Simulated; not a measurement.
# What other settings do to the phonons of Ca2BrCl (built on the sites of a database entry of CaCl)

Which inputs matter for the phonons of Ca2BrCl (built on the sites of a database entry of CaCl), and which break the run?

Main program and level: unnamed code; DFT LDA, scalar-relativistic, plane waves, PAW.

The structure was built from a prototype and need not be the compound's stable phase.

## (1) Set-up

It takes space group P4mm (No. 99, tetragonal). Conventional cell: a = 3.662 Å, b = 3.662 Å, c = 7.887 Å, α = 90.00°, β = 90.00°, γ = 90.00°. Nearest to Ca lie 4 Br at 2.97 Å. Nearest to Ca lie 4 Cl at 2.78 Å and 1 Br at 3.34 Å. Cl has 4 Ca at 2.78 Å nearest. Br has 5 Ca at 2.97 to 3.34 Å nearest. Farther neighbours and most contacts between anions are not listed.

Coordinates:

```cif
data_structure
_symmetry_space_group_name_H-M 'P4mm'
_symmetry_Int_Tables_number 99
_cell_length_a 3.6622
_cell_length_b 3.6622
_cell_length_c 7.8867
_cell_angle_alpha 90.000
_cell_angle_beta 90.000
_cell_angle_gamma 90.000
_cell_volume 105.77
loop_
_atom_site_label
_atom_site_type_symbol
_atom_site_symmetry_multiplicity
_atom_site_Wyckoff_symbol
_atom_site_fract_x
_atom_site_fract_y
_atom_site_fract_z
_atom_site_occupancy
Ca1 Ca 1 a 0.00000 0.00000 0.18189 1
Ca2 Ca 1 b 0.50000 0.50000 0.79013 1
Cl1 Cl 1 a 0.00000 0.00000 0.66125 1
Br1 Br 1 b 0.50000 0.50000 0.36673 1
```

## (2) Modes at Γ

The cell comes from relaxations at this level that are not shown. The zone centre comes first: it holds the modes that light can see, as far as symmetry allows. No field response is asked, since the mesh shows no gap.

Input file input.yaml:

```yaml
crystal:
  lattice:
    - [3.6621542505, 0.0, 0.0]
    - [0.0, 3.6621542505, 0.0]
    - [0.0, 0.0, 7.8867068859]
  atoms:
    - { symbol: Ca, position: [0.0, 0.5, 0.1818888554] }
    - { symbol: Ca, position: [0.5, 0.0, 0.7901328348] }
    - { symbol: Cl, position: [0.0, 0.5, 0.6612450155] }
    - { symbol: Br, position: [0.5, 0.0, 0.3667332943] }
kpoints:
  mp_grid: { grid: [12, 12, 6] }
hamiltonian:
  xc: lda
scf:
  occupations: { method: methfessel_paxton, width: 0.2 }
output:
  eigenvalues: true
phonons:
  method: dfpt
```

Started as:

```sh
$ dft run input.yaml --threads 8 --pin off --max-ram 14336MiB --backend cpu --events-out ev --progress --plain --runs-dir out
```

Numbers of over 12 decimals in the logs are rounded to 6 here.

The log of the run:

```text
zone centre: on kpoints.mp_grid the ground state, and the responses unless they are solved on pairs of k-points, stand on 196 of the mesh's 864 k-points, reduced under 4 symmetry operations, with k and −k counted as one. Each operation leaves every solved displacement unchanged or reverses it
Engine: dft, x86_64-unknown-linux-gnu
Pseudopotentials: kind: paw
Pseudopotential: Ca, paw, valence charge 10, recommended cutoff 420 eV (normal), Ca.paw
Pseudopotential: Cl, paw, valence charge 7, recommended cutoff 420 eV (normal), Cl.paw
Pseudopotential: Br, paw, valence charge 7, recommended cutoff 420 eV (normal), Br.paw
Functional definition: SPW92
  exchange = slater_x
  correlation = pw_c
Crystal: 4 atoms, lattice volume = 105.772 Å³
Basis set: ecut = 420 eV, 2059 PW (Γ), exchange–correlation on 60×60×108 points (8 copies of the dense FFT grid, shifted against one another)
Bands: 21, of which v1, the nominal top of the filled ones, is band 17 counted from 1 (16 counted from 0)
Symmetry: 8 space group operations
k-points: 196 of 864 (irreducible under 4 space group operations, time reversal used)
Non-local potential: Ca, projectors of the file, l = 0: 3, l = 1: 2, l = 2: 2
Non-local potential: Cl, projectors of the file, l = 0: 2, l = 1: 2, l = 2: 2
Non-local potential: Br, projectors of the file, l = 0: 2, l = 1: 2, l = 2: 2
PAW form: soft (Blöchl's): semilocal exchange-correlation on the pseudo side does not see the compensation charge
PAW frozen core: Ca, regenerated for the run's functional, and the local potential with it (the file was generated under x = pbe(κ = 0.804, μ = 0.219515), c = pbe(β = 0.066725))
PAW frozen core: Cl, regenerated for the run's functional, and the local potential with it (the file was generated under x = pbe(κ = 0.804, μ = 0.219515), c = pbe(β = 0.066725))
PAW frozen core: Br, regenerated for the run's functional, and the local potential with it (the file was generated under x = pbe(κ = 0.804, μ = 0.219515), c = pbe(β = 0.066725))
PAW one-centre angular grid: Ca, 110 points (default); XC on 64 Gauss nodes
PAW one-centre angular grid: Cl, 110 points (default); XC on 64 Gauss nodes
PAW one-centre angular grid: Br, 110 points (default); XC on 64 Gauss nodes
Initial density: superposition of atomic densities (neutral atoms: chi_scale 0, normalization atom), corrected by the library's trained network
Initial wavefunctions: pseudopotential atomic-orbital guess
Functional: x = slater, c = lda
SCF iter   1: F=—  HF=-7289.506663 eV  |F-HF|=—  |Δ(HF+E_count)|=         —  Δρ=5.82e-3  dr2=3.33e-2  ethr=1.77e-3  ⟨swp⟩=7.4  Hψ=22970  notcnv=0
preconditioner: auto → Kerker (q_TF=auto, 2.258 Å⁻¹)  [metal: Δε(μ)=0.015 eV  Ē_g=6.398 eV  σ=0.200 eV  W_gap=0.06  n_scr=16 (ndim 8)  ℏωp=13.5 eV  f_vac=0.000  D(μ)=1.60/eV (n_scr^D=4)]
SCF iter   2: F=—  HF=-7289.500089 eV  |F-HF|=—  |Δ(HF+E_count)|=   6.57e-3  S|Δr|=    0.00e0  Δρ=3.24e-3  dr2=1.28e-2  ethr=9.78e-5  ⟨swp⟩=2.1  Hψ=6991  notcnv=0
SCF iter   3: F=—  HF=-7289.497177 eV  |F-HF|=—  |Δ(HF+E_count)|=   2.91e-3  S|Δr|=    0.00e0  Δρ=5.15e-4  dr2=1.27e-3  ethr=3.76e-5  ⟨swp⟩=2.8  Hψ=7376  notcnv=0
SCF iter   4: F=—  HF=-7289.496928 eV  |F-HF|=—  |Δ(HF+E_count)|=   2.49e-4  S|Δr|=    0.00e0  Δρ=2.15e-4  dr2=3.68e-4  ethr=3.72e-6  ⟨swp⟩=1.9  Hψ=4353  notcnv=0
SCF iter   5: F=—  HF=-7289.496835 eV  |F-HF|=—  |Δ(HF+E_count)|=   9.31e-5  S|Δr|=    0.00e0  Δρ=1.07e-4  dr2=7.19e-5  ethr=1.08e-6  ⟨swp⟩=2.4  Hψ=5328  notcnv=0
SCF iter   6: F=—  HF=-7289.496815 eV  |F-HF|=—  |Δ(HF+E_count)|=   1.98e-5  S|Δr|=    0.00e0  Δρ=3.87e-5  dr2=3.66e-6  ethr=2.12e-7  ⟨swp⟩=2.1  Hψ=5657  notcnv=0
SCF iter   7: F=—  HF=-7289.496815 eV  |F-HF|=—  |Δ(HF+E_count)|=   6.29e-7  S|Δr|=    0.00e0  Δρ=1.01e-5  dr2=2.32e-7  ethr=1.08e-8  ⟨swp⟩=2.2  Hψ=6087  notcnv=0
SCF iter   8: F=—  HF=-7289.496816 eV  |F-HF|=—  |Δ(HF+E_count)|=   1.00e-6  S|Δr|=    0.00e0  Δρ=2.95e-6  dr2=2.01e-8  ethr=6.81e-10  ⟨swp⟩=2.5  Hψ=6918  notcnv=0
SCF iter   9: F=—  HF=-7289.496816 eV  |F-HF|=—  |Δ(HF+E_count)|=   2.20e-9  S|Δr|=    0.00e0  Δρ=8.39e-7  dr2=1.42e-9  ethr=5.91e-11  ⟨swp⟩=2.9  Hψ=7138  notcnv=0
SCF iter  10: F=—  HF=-7289.496816 eV  |F-HF|=—  |Δ(HF+E_count)|=  1.21e-10  S|Δr|=    0.00e0  Δρ=2.53e-7  dr2=2.53e-10  ethr=4.16e-12  ⟨swp⟩=2.2  Hψ=6883  notcnv=0
SCF iter  11: F=—  HF=-7289.496816 eV  |F-HF|=—  |Δ(HF+E_count)|=  4.27e-11  S|Δr|=    0.00e0  Δρ=8.85e-8  dr2=3.06e-11  ethr=1.00e-12  ⟨swp⟩=2.3  Hψ=6542  notcnv=0
SCF iter  12: F=-7289.496816 eV  HF=-7289.496816 eV  |F-HF|=0.00e0  |Δ(HF+E_count)|=  8.19e-12  S|Δr|=    0.00e0  Δρ=3.48e-8  dr2=3.06e-12  ethr=1.00e-12  ⟨swp⟩=7.1  Hψ=20647  notcnv=0
SCF 1 converged in 12 iterations: F = -7289.496816 eV  dr2 = 3.06e-12
  greatest PAW one-centre occupation: 0.996 electrons in one spin orbital (limit 2), on the Ca atom at site 0 (counted from 0), in its partial waves of l = 0
DFPT response loops at Γ: preconditioner auto → Kerker (q_TF=auto, 2.258 Å⁻¹) (partly filled bands, converged f_vac=0.000); β = 1.00, the filter's whole step (`scf.mixing.beta` (0.50) is not read by the response loops under this deck's `scf.mixing.preconditioner`; to damp them name `kerker` or `kerker_dos`, under which they read `scf.mixing.beta`, and type it under 1.00, their step now; both keys bind the ground state too); Broyden in place of MSR1
SCF converged after 12 iterations
Stability not checked: this state was not tested for a lower state beside it, because cold or Methfessel-Paxton smearing, or corrected tetrahedra, fill the levels in a way that the test cannot read (fill_not_monotonic; see scf.lower_state_search)
Free energy (F): -7289.496816 eV
Harris-Foulkes:  -7289.496816 eV  (|F-HF|=0.00e0)
Internal energy: -7289.498241 eV  (E = F + TS)
E sigma→0 (E₀):  -7289.497172 eV
Entropy (-TS):   0.001426 eV (0.356 meV/atom)
Fermi energy:    7.733994 eV
Step filling:    the computed levels leave a gap of 0.0000 eV = 0.0 smearing widths at the electron count; against every level under it full and every level over it empty, smearing changes F+E_penalty+E_count by +0.616 meV and its σ→0 estimate by +0.260 meV
--- Per-component energies (eV) ---
  E_band       = -321.297552
  E_kinetic    = 852.105049
  E_local      = -1955.178451  (includes V_loc(G=0)·N_el)
  E_nonlocal   = 236.383870
  E_hartree    = 627.787662
  E_xc         = -638.885883
  E_vxc        = -567.985136  (∫ρ·V_xc dr)
  E_paw        = -4418.420739  (= ΣΔE_a)
  E_vpaw       = -142.198296  (= ΣTr[D̂ρ^β])
  E_aug_tail   = 0.000089  (compensation charges beyond the density's cutoff)
  E_ewald      = -1994.253173
  E_core_change = 0.963335  (= ΣΔE_core)
  E_smearing   = 0.001426  (= −TS)
  E_closure    = -0.000000  (closes the sum)
  Σ components = -7289.496816   (vs F -7289.496816, Δ=0.00e0)
--- Band table (eV; the first three rows and the last of 196) ---
  k-point 0: bands = [... 13 lower, 2.5541, 3.5495, 3.5495, 5.7430, 7.5042, 8.1047, 8.9256, 10.5378]
  k-point 1: bands = [... 13 lower, 2.4692, 3.5503, 3.5503, 5.9182, 7.5273, 8.0707, 8.9653, 10.0701]
  k-point 2: bands = [... 13 lower, 2.3057, 3.5518, 3.5518, 6.3043, 7.5841, 7.9925, 8.9567, 9.6172]
  k-point 195: bands = [... 13 lower, 1.9388, 1.9794, 2.4454, 8.3916, 8.3916, 9.5195, 9.6770, 10.1844]
--- Phonons (Γ-DFPT): 8 representative perturbations + reference, on 196 of 864 k-points (Σ response iterations 24) ---
  k mesh reduced under 4 symmetry operations, with k and −k counted as one. Each operation leaves every solved displacement unchanged or reverses it
  ASR residual: 2.491e-5 → 0.000e0 eV/Å²; symmetrization residual: 5.523e-6 eV/Å²
  ASR residual per site (eV/Å²): 8.02e-6 1.69e-5 2.49e-5 5.33e-6
  Γ frequencies (cm⁻¹): 0.00 0.00 0.00 75.85 75.85 107.25 127.42 136.88 136.88 198.02 203.42 203.42
  non-analytic LO–TO correction: not included (Born effective charges unavailable; polar crystals: no LO–TO splitting at Γ)
```

Run time: 39 s. Hardware: 8 threads of AMD EPYC 7R43, shared host; peak memory 1.7 GiB; 4.6 min of CPU time.

This step gave:

```yaml
volume_per_atom: 26.44 Å³
gap_on_the_k_mesh: 0 eV
sum_rule_residual_before_enforcement: 2.49e-5 eV/Å²
point_group: 4mm
highest_optical_mode_at_the_zone_centre_no_lo_to_term: 203.4 cm⁻¹
lowest_optical_zone_centre_mode: 75.85 cm⁻¹
```

Patterns of degenerate modes are one choice out of their space. The modes at Γ (shares of kinetic energy by element, %):

```csv
mode,frequency (cm⁻¹),symmetry,Ca %,Cl %,Br %
1,0.0,acoustic,41,18,41
2,0.0,acoustic,41,18,41
3,0.0,acoustic,41,18,41
4,75.8,E,52,24,24
5,75.8,E,52,24,24
6,107.2,A1,53,2,45
7,127.4,A1,39,61,0
8,136.9,E,65,1,34
9,136.9,E,65,1,34
10,198.0,A1,67,19,14
11,203.4,E,42,57,1
12,203.4,E,42,57,1
```

Displacements in mode 4 (75.8 cm⁻¹), the largest set to 1:
```
Ca1  0.05 -0.62  0.00
Ca2 -0.08  1.00  0.00
Cl3 -0.07  0.86  0.00
Br4  0.04 -0.57  0.00
```

Displacements in mode 8 (136.9 cm⁻¹), the largest set to 1:
```
Ca1  0.00  1.00  0.00
Ca2  0.00  0.11  0.00
Cl3  0.00 -0.10  0.00
Br4  0.00 -0.51  0.00
```

Before it was imposed, the acoustic sum rule was missed by 2.5e-5 eV/Å². Small misses are needed for a sound result but don't prove that mesh and cutoff are converged. The lowest optical mode is real, 75.8 cm⁻¹.

## (3) Phonons on a q mesh

Stability and thermal properties need the whole zone. Linear response on a 4×4×2 q mesh gives force constants as far as a supercell of that size would.

Changes to input.yaml since step 2:

```diff
@@ -20 +20,9 @@
   method: dfpt
+  qmesh: [4, 4, 2]
+  temperatures: { t_max: 1000, t_step: 50 }
+  qpath:
+    path:
+      - [[0.0, 0.0, 0.0], [0.0, 0.5, 0.0], [0.5, 0.5, 0.0], [0.0, 0.0, 0.0], [0.0, 0.0, 0.5], [0.0, 0.5, 0.5], [0.5, 0.5, 0.5], [0.0, 0.0, 0.5]]
+      - [[0.0, 0.5, 0.0], [0.0, 0.5, 0.5]]
+      - [[0.5, 0.5, 0.0], [0.5, 0.5, 0.5]]
+    npoints: 10
```

The log of the run:

```text
Warning: phonons: the dynamical matrix that this run interpolates holds no multipole term above the dipole-dipole one, and a site of this crystal is no centre of inversion, so its interpolated transverse optical and acoustic branches and sound speeds can stay off near Gamma, and the density of states and the thermodynamics with them. What a run solves at a wave vector of phonons.qpoints, Gamma apart, where the deck admits one, is free of this, and under fd what a larger phonons.supercell samples
[...]
Crystal: 4 atoms, lattice volume = 105.772 Å³
Basis set: ecut = 420 eV, 2059 PW (Γ), exchange–correlation on 60×60×108 points (8 copies of the dense FFT grid, shifted against one another)
Bands: 21, of which v1, the nominal top of the filled ones, is band 17 counted from 1 (16 counted from 0)
Symmetry: 8 space group operations
k-points: 112 of 864 (time reversal used)
[...]
SCF iter   1: F=—  HF=-7289.506652 eV  |F-HF|=—  |Δ(HF+E_count)|=         —  Δρ=5.82e-3  dr2=3.33e-2  ethr=1.77e-3  ⟨swp⟩=7.5  Hψ=13141  notcnv=0
[...]
SCF iter  12: F=-7289.496816 eV  HF=-7289.496816 eV  |F-HF|=9.09e-13  |Δ(HF+E_count)|=  9.09e-12  S|Δr|=    0.00e0  Δρ=3.52e-8  dr2=3.12e-12  ethr=1.00e-12  ⟨swp⟩=7.1  Hψ=11725  notcnv=0
SCF 1 converged in 12 iterations: F = -7289.496816 eV  dr2 = 3.12e-12
[...]
iter 1 solved again at ethr=2.07e-7 eV; its pass at ethr=3.10e-3 eV (dr2=7.05e-5 eV) is discarded
SCF iter   1: F=—  HF=-7289.496816 eV  |F-HF|=—  |Δ(HF+E_count)|=         —  Δρ=2.96e-7  dr2=1.13e-10  ethr=2.07e-7  ⟨swp⟩=5.4  Hψ=22012  notcnv=0
eigensolver tolerance schedule: the retry pair's looser diagonalisation over-reported the residual by 622691.08 of it (diagonalisation noise at an unbounded share of the residual, at the tolerance the schedule requests for it); recorded, not acted on — ethr = c·dr2/N_el stays at c = 1.0e-1
[...]
SCF iter   2: F=—  HF=-7289.496816 eV  |F-HF|=—  |Δ(HF+E_count)|=   7.03e-7  S|Δr|=    0.00e0  Δρ=1.51e-7  dr2=1.78e-11  ethr=1.00e-12  ⟨swp⟩=4.2  Hψ=7320  notcnv=0
SCF iter   3: F=-7289.496816 eV  HF=-7289.496816 eV  |F-HF|=6.37e-12  |Δ(HF+E_count)|=  2.73e-12  S|Δr|=    0.00e0  Δρ=9.83e-8  dr2=7.61e-12  ethr=1.00e-12  ⟨swp⟩=3.7  Hψ=5664  notcnv=0
SCF 2 converged in 3 iterations: F = -7289.496816 eV  dr2 = 7.61e-12
phonons: the bands overlap, so this run is a metal and interpolates without the dipole-dipole term. If the crystal is really an insulator or semiconductor, its LO-TO splitting is missing
NSCF: frozen V_eff on 112 k-points
WARN: eigensolver did not converge in 13 slots of this pass, the one above among them; of largest residual over every band (k=105): 1 band(s) unlocked (lowest unlocked band 20, counted from 0; max residual 3.30e-4 eV among the unlocked bands, 3.30e-4 eV over every band); of lowest unlocked band (k=0): band 20
[...]
DFPT response loops at q = (0, 0, 0) (fractional): preconditioner auto → Kerker (q_TF=auto, 2.258 Å⁻¹) (partly filled bands, converged f_vac=0.000); β = 1.00, the filter's whole step (`scf.mixing.beta` (0.50) is not read by the response loops under this deck's `scf.mixing.preconditioner`; to damp them name `kerker` or `kerker_dos`, under which they read `scf.mixing.beta`, and type it under 1.00, their step now; both keys bind the ground state too); Broyden in place of MSR1
[...]
SCF converged after 12 iterations
[...]
Free energy (F): -7289.496816 eV
[...]
Internal energy: -7289.498241 eV  (E = F + TS)
E sigma→0 (E₀):  -7289.497172 eV
Entropy (-TS):   0.001426 eV (0.356 meV/atom)
Fermi energy:    7.733994 eV
[...]
--- Band table (eV; the first three rows and the last of 112) ---
  k-point 0: bands = [... 13 lower, 2.5541, 3.5495, 3.5495, 5.7430, 7.5042, 8.1047, 8.9256, 10.5378]
  k-point 1: bands = [... 13 lower, 2.4692, 3.5503, 3.5503, 5.9182, 7.5273, 8.0707, 8.9653, 10.0701]
  k-point 2: bands = [... 13 lower, 2.3057, 3.5518, 3.5518, 6.3043, 7.5841, 7.9925, 8.9567, 9.6172]
  k-point 111: bands = [... 13 lower, 1.9388, 1.9794, 2.4454, 8.3916, 8.3916, 9.5195, 9.6770, 10.1844]
--- Phonons (Γ-DFPT): 8 representative perturbations + reference (Σ response iterations 24) ---
  ASR residual: 2.533e-5 → 0.000e0 eV/Å²; symmetrization residual: 5.636e-6 eV/Å²
  ASR residual per site (eV/Å²): 1.02e-5 1.78e-5 2.53e-5 2.49e-6
[...]
--- Phonons (arbitrary-q DFPT): 12 irreducible q on the 4×4×2 mesh ---
  q = [0.0000, 0.0000, 0.0000] (star 1, of the zone-centre solve; hermiticity 3.44e-6, symmetrization 3.52e-13): -0.00 -0.00 0.00 75.85 75.85 107.25 127.42 136.88 136.88 198.02 203.42 203.42
  q = [0.0000, 0.0000, -0.5000] (star 1, 8 solved perturbations in 1232 linear systems a pass and spin channel, the states on 196 of 864 k-point pairs; hermiticity 3.25e-6, symmetrization 1.65e-12): 40.05 40.05 58.01 59.39 59.39 85.57 139.47 139.47 146.25 181.76 203.02 203.02
  q = [0.0000, 0.2500, 0.0000] (star 4, 12 solved perturbations on 336 of 864 k-point pairs; hermiticity 2.42e-6, symmetrization 3.11e-14): 51.25 53.08 70.70 89.88 91.95 110.51 124.28 139.99 166.34 185.29 187.94 219.87
[...]
sum rule: each row above includes the acoustic sum rule's correction from the zone centre's row sums; it moved no ω² by more than (0.44 cm⁻¹)²
  mesh force constants: q→R imaginary residual 0.00e0; ASR residual 2.533e-5 → 0.000e0 eV/Å²; symmetrization residual 1.776e-15 eV/Å²
  interpolated dispersion: 93 rows × 12 modes
  density of states and harmonic sums: on the 20×20×8 q-mesh, interpolated from the force constants of a 4×4×2 supercell (no non-analytic term)
  largest difference from the sums on the solved wave vectors: F 2.74e-2 eV, S 3.53e-5 and C_V 8.00e-6 eV/K
  zero-point energy: 0.097994 eV/cell   skipped modes (ω ≤ 0): 3   left out of the sums: 7.81e-5 of the cell's modes: C_V's classical limit lies that fraction below 3 k_B per atom; for a crystal, a wire or a layer, F and S can be off by more, and a phonons.interpolated_qmesh denser along its periods is the remedy for the sampling
```

The job ended after 11 min (8 threads; peak memory 3.2 GiB).

This step gave:

* sum-rule residual before enforcement: 2.53e-5 eV/Å²
* lowest frequency on the path: 0 cm⁻¹
* highest frequency on the path or at a solved wavevector: 235.6 cm⁻¹
* lowest mode on the q mesh (acoustic modes at Γ apart): 39.01 cm⁻¹

Frequencies (cm⁻¹) solved at each irreducible wavevector; negative means imaginary. Frequencies by wavevector, by row:

```csv
q in reciprocal lattice units,star,mode 1,mode 2,mode 3,mode 4,mode 10,mode 11,mode 12
0 0 0,1,0,0,0,75.8,198,203.4,203.4
0 0 -0.5,1,40,40,58,59.4,181.8,203,203
0 0.25 0,4,51.2,53.1,70.7,89.9,185.3,187.9,219.9
0 0.25 -0.5,4,39,59.6,75.3,84.6,184.7,187.7,223.4
0 -0.5 0,2,67.7,77,88.2,88.6,192.8,206,235
0 -0.5 -0.5,2,66.1,71.3,88.5,91.4,186.7,212.1,235.6
0.25 0.25 0,4,68,80.3,85,90.5,179.2,201.6,210.7
0.25 0.25 -0.5,4,59.2,81.9,83.6,98.4,178.9,205.6,210.8
0.25 -0.5 0,4,82.3,89,91.2,108.8,187.8,206.8,219.4
0.25 -0.5 -0.5,4,76.1,85.7,95.6,109.7,187.9,207.2,219.8
-0.5 -0.5 0,1,100.1,106.1,106.7,111.1,179.8,219.6,219.6
-0.5 -0.5 -0.5,1,91.6,106.8,106.8,108.4,177.1,220.4,220.4
```

Symmetry leaves 12 wavevectors to solve. The lowest mode among them, the acoustic zeros apart, lies at q = (0, 0.25, -0.5) and is real, 39.0 cm⁻¹.

(Continued in part 2 of 2.)

[Logs are printed without paths, hosts, clocks, repeated set-up lines and the standing remarks that a program may print on its own settings, such as how far it seeks lower states.]

[Hosts, paths, dates, database ids (printed as entryN), source tags and the programs' standing remarks are cut or masked in the printed files.]
